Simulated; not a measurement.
## Simulated STM of Ag(110)-(1x2) missing row

What would an STM show on Ag(110)-(1x2) missing row at several biases?

Calculated with an electronic-structure code; plane-wave DFT, PBEsol, built-in PAW, in the first sound run; inputs show where later runs differ.

### Step 1. The starting structure

The cell holds 9 atoms: 9 Ag. Cell: a = 8.180 Å, b = 2.892 Å, c = 22.784 Å, α = 90.0°, β = 90.0°, γ = 90.0°. Vacuum lies along c.

### Step 2. Relaxation

The structure is relaxed first, because levels and dipoles at a surface follow the positions of the outer atoms.

The input, input.yaml:

```yaml
crystal:
  lattice:
    - [8.18, 0.0, 0.0]
    - [0.0, 2.8920667351, 0.0]
    - [0.0, 0.0, 22.7841334701]
  atoms:
    - { symbol: Ag, position: [0.0, 0.0, 0.3730666348] }
    - { symbol: Ag, position: [0.5, 0.0, 0.3730666348] }
    - { symbol: Ag, position: [0.25, 0.5, 0.4365333174] }
    - { symbol: Ag, position: [0.75, 0.5, 0.4365333174] }
    - { symbol: Ag, position: [0.0, 0.0, 0.5] }
    - { symbol: Ag, position: [0.5, 0.0, 0.5] }
    - { symbol: Ag, position: [0.25, 0.5, 0.5634666826] }
    - { symbol: Ag, position: [0.75, 0.5, 0.5634666826] }
    - { symbol: Ag, position: [0.0, 0.0, 0.6269333652] }
kpoints:
  mp_grid: { grid: [4, 10, 1] }
hamiltonian:
  xc: pbesol
scf:
  occupations: { method: fermi_dirac, width: 0.1 }
  convergence: { dr2_threshold: 1.0e-08 }
efield:
  axis: 3
  dipole_correction: true
  ramp_position: 0.97
  ramp_width: 0.06
relax:
  f_tol: 0.015
  max_steps: 90
  constraints: [{ sites: [0, 1, 2, 3] }]
output:
  write_potential: true
  write_density: true
  volumetric_format: npy
```

Started as:

```bash
$ dft run input.yaml --threads 4 --pin off --max-ram 6144MiB --backend cpu --events-out ev --progress --plain --runs-dir out
```

Numbers of over 12 decimals in the logs are rounded to 6 here.

The program printed:

```text
Engine: dft, aarch64-unknown-linux-gnu
Pseudopotentials: kind: paw
Pseudopotential: Ag, paw, valence charge 19, recommended cutoff 420 eV (normal), Ag.paw
Functional definition: PBEsol
  exchange = pbesol_x
  correlation = pbesol_c
Crystal: 9 atoms, lattice volume = 539.007 Å³
Basis set: ecut = 420 eV, 10515 PW (Γ), exchange–correlation on 120×40×320 points (8 copies of the dense FFT grid, shifted against one another)
Bands: 103, of which v1, the nominal top of the filled ones, is band 86 counted from 1 (85 counted from 0)
Symmetry: 4 space group operations
Space group: Pmm2 (ITA 25), of the structure as read, at distance tolerance 8.1e-5 Å
k-points: 18 of 40
Non-local potential: Ag, projectors of the file, l = 0: 3, l = 1: 2, l = 2: 2, l = 3: 1
PAW form: soft (Blöchl's): semilocal exchange-correlation on the pseudo side does not see the compensation charge
PAW frozen core: Ag, regenerated for the run's functional, and the local potential with it (the file was generated under x = pbe(κ = 0.804, μ = 0.219515), c = pbe(β = 0.066725))
PAW one-centre angular grid: Ag, 590 points (default); XC on 64 Gauss nodes
Initial density: superposition of atomic densities (neutral atoms: chi_scale 0, normalization atom), corrected by the library's trained network
Initial wavefunctions: pseudopotential atomic-orbital guess
Functional: x = pbesol(κ = 0.804, μ = 0.123457), c = pbesol(β = 0.046)
SCF iter   1: F=—  HF=-67696.579911 eV  |F-HF|=—  |Δ(HF+E_count)|=         —  Δρ=4.61e-3  dr2=1.25e-1  ethr=1.77e-3  p=-0.017 e·Å  D=-5.69e-3 V/Å  ΔV_dip=0.13 eV  dr2_dipole=5.86e-4  V_vac-E_F(+/−)=4.32/4.19 eV  ⟨swp⟩=8.3  Hψ=7936  notcnv=0  defer=54
efield: sawtooth ramp at fractional position 0.9700 (set: `efield.ramp_position`, or a place that a band, a saddle search or an elastic batch's reference lends), width 0.0600; the density the first Hamiltonian is built on has a dipole p = -0.017 e·Å; the dipole correction subtracts the counter field D = -5.69e-3 V/Å, which shifts the + side's vacuum level by +0.13 eV against the − side's; the planar-averaged density in the ramp window peaks in size at 5.0e-6 e/Å³
preconditioner: auto → LDOS  [metal: Δε(μ)=0.033 eV  Ē_g=8.495 eV  σ=0.100 eV  W_gap=0.08  n_scr=78 (ndim 8)  ℏωp=15.9 eV  f_vac=0.649  D(μ)=3.53/eV (n_scr^D=16)  β→1.0]
SCF iter   2: F=—  HF=-67696.609400 eV  |F-HF|=—  |Δ(HF+E_count)|=   2.95e-2  Δρ=6.63e-3  dr2=1.86e-1  ethr=7.30e-5  p=-0.017 e·Å  D=-5.76e-3 V/Å  ΔV_dip=0.13 eV  dr2_dipole=2.68e-5  V_vac-E_F(+/−)=4.44/4.31 eV  ⟨swp⟩=2.3  Hψ=3904  notcnv=0  defer=110
SCF iter   3: F=—  HF=-67696.556564 eV  |F-HF|=—  |Δ(HF+E_count)|=   5.28e-2  Δρ=8.24e-4  dr2=3.14e-3  ethr=7.30e-5  p=-0.017 e·Å  D=-5.74e-3 V/Å  ΔV_dip=0.13 eV  dr2_dipole=7.13e-6  V_vac-E_F(+/−)=4.40/4.27 eV  ⟨swp⟩=2.3  Hψ=3360  notcnv=0  defer=110
SCF iter   4: F=—  HF=-67696.555577 eV  |F-HF|=—  |Δ(HF+E_count)|=   9.88e-4  Δρ=1.42e-4  dr2=1.36e-4  ethr=1.84e-6  p=-0.017 e·Å  D=-5.60e-3 V/Å  ΔV_dip=0.13 eV  dr2_dipole=6.25e-7  V_vac-E_F(+/−)=4.40/4.27 eV  ⟨swp⟩=3.3  Hψ=3447  notcnv=0  defer=110
SCF iter   5: F=—  HF=-67696.555541 eV  |F-HF|=—  |Δ(HF+E_count)|=   3.52e-5  Δρ=4.64e-5  dr2=1.01e-5  ethr=7.95e-8  p=-0.017 e·Å  D=-5.54e-3 V/Å  ΔV_dip=0.13 eV  dr2_dipole=3.61e-8  V_vac-E_F(+/−)=4.40/4.27 eV  ⟨swp⟩=2.1  Hψ=2990  notcnv=0  defer=110
SCF iter   6: F=—  HF=-67696.555328 eV  |F-HF|=—  |Δ(HF+E_count)|=   2.13e-4  Δρ=1.81e-5  dr2=1.62e-6  ethr=5.89e-9  p=-0.017 e·Å  D=-5.55e-3 V/Å  ΔV_dip=0.13 eV  dr2_dipole=5.45e-9  V_vac-E_F(+/−)=4.40/4.27 eV  ⟨swp⟩=2.4  Hψ=3210  notcnv=0  defer=110
SCF iter   7: F=—  HF=-67696.555328 eV  |F-HF|=—  |Δ(HF+E_count)|=   7.03e-8  Δρ=3.09e-6  dr2=6.85e-8  ethr=9.50e-10  p=-0.016 e·Å  D=-5.53e-3 V/Å  ΔV_dip=0.13 eV  dr2_dipole=2.31e-11  V_vac-E_F(+/−)=4.40/4.27 eV  ⟨swp⟩=2.0  Hψ=3139  notcnv=0  defer=110
SCF iter   8: F=—  HF=-67696.555328 eV  |F-HF|=—  |Δ(HF+E_count)|=   8.81e-8  Δρ=1.52e-6  dr2=1.38e-8  ethr=5.85e-12  p=-0.016 e·Å  D=-5.53e-3 V/Å  ΔV_dip=0.13 eV  dr2_dipole=2.42e-11  V_vac-E_F(+/−)=4.40/4.27 eV  ⟨swp⟩=9.2  Hψ=11609  notcnv=0
SCF iter   9: F=-67696.555328 eV  HF=-67696.555328 eV  |F-HF|=3.73e-9  |Δ(HF+E_count)|=   1.91e-8  Δρ=5.48e-7  dr2=1.97e-9  ethr=5.85e-12  p=-0.016 e·Å  D=-5.53e-3 V/Å  ΔV_dip=0.13 eV  dr2_dipole=8.88e-11  V_vac-E_F(+/−)=4.40/4.27 eV  ⟨swp⟩=8.1  Hψ=10774  notcnv=0
SCF 1 converged in 9 iterations: F = -67696.555328 eV  dr2 = 1.97e-9
  greatest PAW one-centre occupation: 1.001 electrons in one spin orbital (limit 2), on the Ag atom at site 5 (counted from 0), in its partial waves of l = 0
relax step   1: F+E_penalty+E_count = -67696.55532849 eV  Δ(F+E_penalty+E_count) = +0.000e0 eV  max|allowed force component| = 5.094e-1 eV/Å  Δτ_max = 0.0000 Å  (9 SCF iters, accepted)
Initial density: handed on by an earlier stage of this run
Initial wavefunctions: those handed on with the density
iter 1 solved again at ethr=3.86e-5 eV; its pass at ethr=3.10e-3 eV (dr2=6.60e-2 eV) is discarded
SCF iter   1: F=—  HF=-67696.636313 eV  |F-HF|=—  |Δ(HF+E_count)|=         —  Δρ=3.11e-3  dr2=5.72e-2  ethr=3.86e-5  p=-0.016 e·Å  D=-5.53e-3 V/Å  ΔV_dip=0.13 eV  dr2_dipole=4.62e-4  V_vac-E_F(+/−)=4.40/4.27 eV  ⟨swp⟩=2.0  Hψ=7249  notcnv=0  defer=100
efield: sawtooth ramp at fractional position 0.9700 (set: `efield.ramp_position`, or a place that a band, a saddle search or an elastic batch's reference lends), width 0.0600; the density the first Hamiltonian is built on has a dipole p = -0.016 e·Å; the dipole correction subtracts the counter field D = -5.53e-3 V/Å, which shifts the + side's vacuum level by +0.13 eV against the − side's; the planar-averaged density in the ramp window peaks in size at 6.5e-7 e/Å³
preconditioner: auto → LDOS  [metal: Δε(μ)=0.027 eV  Ē_g=8.645 eV  σ=0.100 eV  W_gap=0.07  n_scr=78 (ndim 8)  ℏωp=15.9 eV  f_vac=0.654  D(μ)=3.59/eV (n_scr^D=16)  β→1.0]
SCF iter   2: F=—  HF=-67696.638145 eV  |F-HF|=—  |Δ(HF+E_count)|=   1.83e-3  Δρ=3.46e-3  dr2=7.34e-2  ethr=3.35e-5  p=-0.027 e·Å  D=-9.15e-3 V/Å  ΔV_dip=0.21 eV  dr2_dipole=3.53e-3  V_vac-E_F(+/−)=4.50/4.29 eV  ⟨swp⟩=2.3  Hψ=3415  notcnv=0  defer=100
SCF iter   3: F=—  HF=-67696.618897 eV  |F-HF|=—  |Δ(HF+E_count)|=   1.92e-2  Δρ=5.00e-4  dr2=2.39e-3  ethr=3.35e-5  p=-0.018 e·Å  D=-6.19e-3 V/Å  ΔV_dip=0.14 eV  dr2_dipole=3.41e-4  V_vac-E_F(+/−)=4.43/4.28 eV  ⟨swp⟩=2.0  Hψ=3322  notcnv=0  defer=100
SCF iter   4: F=—  HF=-67696.618727 eV  |F-HF|=—  |Δ(HF+E_count)|=   1.70e-4  Δρ=3.02e-4  dr2=4.13e-4  ethr=1.40e-6  p=-0.018 e·Å  D=-5.91e-3 V/Å  ΔV_dip=0.13 eV  dr2_dipole=9.60e-6  V_vac-E_F(+/−)=4.42/4.29 eV  ⟨swp⟩=2.0  Hψ=3173  notcnv=0  defer=100
SCF iter   5: F=—  HF=-67696.618645 eV  |F-HF|=—  |Δ(HF+E_count)|=   8.13e-5  Δρ=3.82e-5  dr2=1.37e-5  ethr=2.41e-7  p=-0.017 e·Å  D=-5.81e-3 V/Å  ΔV_dip=0.13 eV  dr2_dipole=2.24e-6  V_vac-E_F(+/−)=4.42/4.29 eV  ⟨swp⟩=2.2  Hψ=3230  notcnv=0  defer=100
SCF iter   6: F=—  HF=-67696.618418 eV  |F-HF|=—  |Δ(HF+E_count)|=   2.27e-4  Δρ=1.59e-5  dr2=2.03e-6  ethr=8.02e-9  p=-0.017 e·Å  D=-5.79e-3 V/Å  ΔV_dip=0.13 eV  dr2_dipole=6.14e-8  V_vac-E_F(+/−)=4.42/4.29 eV  ⟨swp⟩=2.3  Hψ=2801  notcnv=0  defer=102
SCF iter   7: F=—  HF=-67696.618419 eV  |F-HF|=—  |Δ(HF+E_count)|=   5.24e-7  Δρ=4.70e-6  dr2=1.10e-7  ethr=1.19e-9  p=-0.017 e·Å  D=-5.80e-3 V/Å  ΔV_dip=0.13 eV  dr2_dipole=3.88e-9  V_vac-E_F(+/−)=4.42/4.29 eV  ⟨swp⟩=2.0  Hψ=2638  notcnv=0  defer=102
SCF iter   8: F=—  HF=-67696.618419 eV  |F-HF|=—  |Δ(HF+E_count)|=   1.56e-7  Δρ=1.79e-6  dr2=1.58e-8  ethr=6.45e-11  p=-0.017 e·Å  D=-5.80e-3 V/Å  ΔV_dip=0.13 eV  dr2_dipole=1.12e-12  V_vac-E_F(+/−)=4.42/4.29 eV  ⟨swp⟩=2.1  Hψ=2987  notcnv=0  defer=102
SCF iter   9: F=-67696.618419 eV  HF=-67696.618419 eV  |F-HF|=1.10e-8  |Δ(HF+E_count)|=   4.27e-8  Δρ=5.63e-7  dr2=1.37e-9  ethr=5.85e-12  p=-0.017 e·Å  D=-5.80e-3 V/Å  ΔV_dip=0.13 eV  dr2_dipole=2.10e-12  V_vac-E_F(+/−)=4.42/4.29 eV  ⟨swp⟩=8.6  Hψ=10967  notcnv=0
SCF 2 converged in 9 iterations: F = -67696.618419 eV  dr2 = 1.37e-9
relax step   2: F+E_penalty+E_count = -67696.61841916 eV  Δ(F+E_penalty+E_count) = -6.309e-2 eV  max|allowed force component| = 1.563e-1 eV/Å  Δτ_max = 0.1948 Å  (9 SCF iters, accepted)
SCF iter   1: F=—  HF=-67696.622081 eV  |F-HF|=—  |Δ(HF+E_count)|=         —  Δρ=5.50e-4  dr2=1.84e-3  ethr=1.10e-5  p=-0.017 e·Å  D=-5.80e-3 V/Å  ΔV_dip=0.13 eV  dr2_dipole=1.78e-4  V_vac-E_F(+/−)=4.42/4.29 eV  ⟨swp⟩=3.1  Hψ=4698  notcnv=0  defer=114
efield: sawtooth ramp at fractional position 0.9700 (set: `efield.ramp_position`, or a place that a band, a saddle search or an elastic batch's reference lends), width 0.0600; the density the first Hamiltonian is built on has a dipole p = -0.017 e·Å; the dipole correction subtracts the counter field D = -5.80e-3 V/Å, which shifts the + side's vacuum level by +0.13 eV against the − side's; the planar-averaged density in the ramp window peaks in size at 5.1e-7 e/Å³
preconditioner: auto → LDOS  [metal: Δε(μ)=0.034 eV  Ē_g=8.650 eV  σ=0.100 eV  W_gap=0.08  n_scr=78 (ndim 8)  ℏωp=15.9 eV  f_vac=0.655  D(μ)=3.59/eV (n_scr^D=16)  β→1.0]
SCF iter   2: F=—  HF=-67696.621922 eV  |F-HF|=—  |Δ(HF+E_count)|=   1.59e-4  Δρ=4.79e-4  dr2=1.45e-3  ethr=1.08e-6  p=-0.020 e·Å  D=-6.79e-3 V/Å  ΔV_dip=0.15 eV  dr2_dipole=7.87e-5  V_vac-E_F(+/−)=4.44/4.29 eV  ⟨swp⟩=2.3  Hψ=3686  notcnv=0  defer=114
SCF iter   3: F=—  HF=-67696.621506 eV  |F-HF|=—  |Δ(HF+E_count)|=   4.15e-4  Δρ=8.79e-5  dr2=4.09e-5  ethr=8.48e-7  p=-0.019 e·Å  D=-6.37e-3 V/Å  ΔV_dip=0.15 eV  dr2_dipole=2.93e-7  V_vac-E_F(+/−)=4.43/4.29 eV  ⟨swp⟩=2.0  Hψ=3021  notcnv=0  defer=114
SCF iter   4: F=—  HF=-67696.621506 eV  |F-HF|=—  |Δ(HF+E_count)|=   3.09e-8  Δρ=5.00e-5  dr2=1.12e-5  ethr=2.39e-8  p=-0.019 e·Å  D=-6.44e-3 V/Å  ΔV_dip=0.15 eV  dr2_dipole=9.27e-8  V_vac-E_F(+/−)=4.43/4.29 eV  ⟨swp⟩=2.9  Hψ=3485  notcnv=0  defer=114
SCF iter   5: F=—  HF=-67696.621264 eV  |F-HF|=—  |Δ(HF+E_count)|=   2.42e-4  Δρ=1.36e-5  dr2=8.98e-7  ethr=6.54e-9  p=-0.019 e·Å  D=-6.45e-3 V/Å  ΔV_dip=0.15 eV  dr2_dipole=1.20e-8  V_vac-E_F(+/−)=4.43/4.29 eV  ⟨swp⟩=2.0  Hψ=3154  notcnv=0  defer=114
SCF iter   6: F=—  HF=-67696.621264 eV  |F-HF|=—  |Δ(HF+E_count)|=   1.89e-8  Δρ=4.39e-6  dr2=1.03e-7  ethr=5.25e-10  p=-0.019 e·Å  D=-6.46e-3 V/Å  ΔV_dip=0.15 eV  dr2_dipole=4.56e-12  V_vac-E_F(+/−)=4.43/4.29 eV  ⟨swp⟩=2.0  Hψ=3199  notcnv=0  defer=114
SCF iter   7: F=-67696.621264 eV  HF=-67696.621264 eV  |F-HF|=7.47e-9  |Δ(HF+E_count)|=   1.51e-8  Δρ=1.06e-6  dr2=5.23e-9  ethr=5.85e-12  p=-0.019 e·Å  D=-6.47e-3 V/Å  ΔV_dip=0.15 eV  dr2_dipole=9.04e-12  V_vac-E_F(+/−)=4.43/4.29 eV  ⟨swp⟩=7.2  Hψ=12483  notcnv=0
SCF 3 converged in 7 iterations: F = -67696.621264 eV  dr2 = 5.23e-9
relax step   3: F+E_penalty+E_count = -67696.62126396 eV  Δ(F+E_penalty+E_count) = -2.845e-3 eV  max|allowed force component| = 1.192e-2 eV/Å  Δτ_max = 0.0275 Å  (7 SCF iters, accepted)
NSCF: frozen V_eff on 18 k-points
the search or the solves at the SCF's close seem to have found levels that the self-consistency loop had missed (the run counts 1). By its estimate they hold under 1e-12 electrons; where the run keeps them, the occupations were computed again with them
WARN: The output density's exchange-correlation potential varies sharply where the density is thin. Do not read a vacuum level from v_tot or v_xc, or from such a field of the output density. On a cell that repeats whose density bears no net charge and no dipole along the vacuum's axis use v_es (v_loc + v_h of the components); under efield.dipole_correction with no amplitude use v_es + v_field, which holds any externa [...]
SCF converged after 7 iterations
Free energy (F): -67696.621264 eV
Harris-Foulkes:  -67696.621264 eV  (|F-HF|=7.47e-9)
Internal energy: -67696.508952 eV  (E = F + TS)
E sigma→0 (E₀):  -67696.565108 eV
Entropy (-TS):   -0.112312 eV (-12.479 meV/atom)
Fermi energy:    1.788911 eV
Dipole field:    D = -0.006464 V/Å  (p = -0.019256 e·Å, saw-weighted, corrected)
Work function:   Φ+ = 4.4328 eV   Φ− = 4.2855 eV
Levels:          The Fermi level and band energies are counted from a zero that moves with the ramp; work functions are not
--- Per-component energies (eV) ---
  E_band       = -4731.151857
  E_kinetic    = 4743.865554
  E_local      = -239835.948041  (includes V_loc(G=0)·N_el)
  E_nonlocal   = 747.231646
  E_hartree    = 117711.616117
  E_xc         = -1645.917947
  E_vxc        = -2099.392860  (∫ρ·V_xc dr)
  E_paw        = -34516.033132  (= ΣΔE_a)
  E_vpaw       = -3709.742128  (= ΣTr[D̂ρ^β])
  E_aug_tail   = 0.002678  (compensation charges beyond the density's cutoff)
  E_efield     = 0.000062  (sawtooth field / dipole correction)
  E_vefield    = -0.402860  (∫n·V_field dr)
  E_ewald      = 85095.769459
  E_core_change = 2.904651  (= ΣΔE_core)
  E_smearing   = -0.112312  (= −TS)
  E_closure    = -0.000000  (closes the sum)
  Σ components = -67696.621264   (vs F -67696.621264, Δ=0.00e0)
--- Forces (eV/Å), atoms counted from 1 ---
  atom   1  Ag     0.00000000     0.00000000     0.36510342
  atom   2  Ag     0.00000000     0.00000000     0.47865139
  atom   3  Ag     0.10718069    -0.00000000    -0.42160669
  atom   4  Ag    -0.10718069    -0.00000000    -0.42160669
  atom   5  Ag     0.00000000    -0.00000000    -0.00627989
  atom   6  Ag     0.00000000    -0.00000000    -0.00943354
  atom   7  Ag    -0.00115081    -0.00000000     0.01191829
  atom   8  Ag     0.00115081     0.00000000     0.01191829
  atom   9  Ag     0.00000000    -0.00000000    -0.00865750
  max |Σ_I F_I| component: 7.08e-6 eV/Å
--- Band table (eV; the first three rows and the last of 18) ---
  k-point 0: bands = [... 82 lower, -1.0340, -0.9977, -0.8810, 0.0849, 0.8992, 1.1782, 2.4756, 2.7601, ... 13 higher]
  k-point 1: bands = [... 82 lower, -1.0228, -0.6749, -0.6336, 0.3780, 1.2279, 1.4487, 2.9080, 2.9615, ... 13 higher]
  k-point 2: bands = [... 82 lower, -0.9745, -0.0919, -0.0260, 0.9712, 1.9551, 2.1154, 3.5215, 3.9581, ... 13 higher]
  k-point 17: bands = [... 82 lower, 1.9211, 2.0015, 2.0550, 3.4581, 3.5199, 3.8944, 4.0287, 4.9149, ... 13 higher]
--- Relaxed structure (3 steps of the walk, 3 accepted, 0 SCFs on fresh bases) ---
  F+E_penalty+E_count = -67696.62126396 eV   max|allowed force component| = 1.192e-2 eV/Å
  atoms:
    - { symbol: Ag, position: [0.0, 0.0, 0.373067] }
    - { symbol: Ag, position: [0.5, 0.0, 0.373067] }
    - { symbol: Ag, position: [0.25, 0.500000, 0.4365333174] }
    - { symbol: Ag, position: [0.75, 0.500000, 0.4365333174] }
    - { symbol: Ag, position: [0.0, -1.4638301751536775e-18, 0.496653] }
    - { symbol: Ag, position: [0.5, 6.713870739220004e-19, 0.501535] }
    - { symbol: Ag, position: [0.250805, 0.500000, 0.560611] }
    - { symbol: Ag, position: [0.749195, 0.500000, 0.560611] }
    - { symbol: Ag, position: [0.0, -4.17429491769086e-18, 0.617388] }
```

The job ended after 82 s (4 threads of Arm Neoverse V2, shared host; peak memory 1.7 GiB).

Step by step:

| step | energy less that of the first step (eV) | largest force component (eV/Å) |
| --- | --- | --- |
| 1 | 0.0000 | 0.5094 |
| 2 | -0.0631 | 0.1563 |
| 3 | -0.0659 | 0.0119 |

The run keeps the 4 symmetry operations that it works with, so distortions that break them were not tested.

The atoms that moved most (Å):

| atom | dx | dy | dz | length |
| --- | --- | --- | --- | --- |
| Ag9 | 0.000 | 0.000 | -0.217 | 0.217 |
| Ag5 | 0.000 | 0.000 | -0.076 | 0.076 |
| Ag7 | 0.007 | 0.000 | -0.065 | 0.065 |
| Ag8 | -0.007 | 0.000 | -0.065 | 0.065 |
| Ag6 | 0.000 | 0.000 | 0.035 | 0.035 |

Numbers from this step:

```
energy at zero smearing        : -67696.5651 eV
work function, upper face      : 4.433 eV
work function, lower face      : 4.286 eV
dipole along the normal        : -0.01926 e·Å
step between the vacuum levels : 0.1473 eV
```

The relaxation took 3 steps and lowered the energy by 0.066 eV; the largest force on the free atoms ends at 0.012 eV/Å.

The work function of the upper face is 4.43 eV.

(Part 1 of 3 ends here.)

[Logs are printed without paths, hosts, clocks, repeated set-up lines and the standing remarks that a program may print on its own settings, such as how far it seeks lower states.]

[Hosts, paths, dates, database ids (printed as entryN), source tags and the programs' standing remarks are cut or masked in the printed files.]
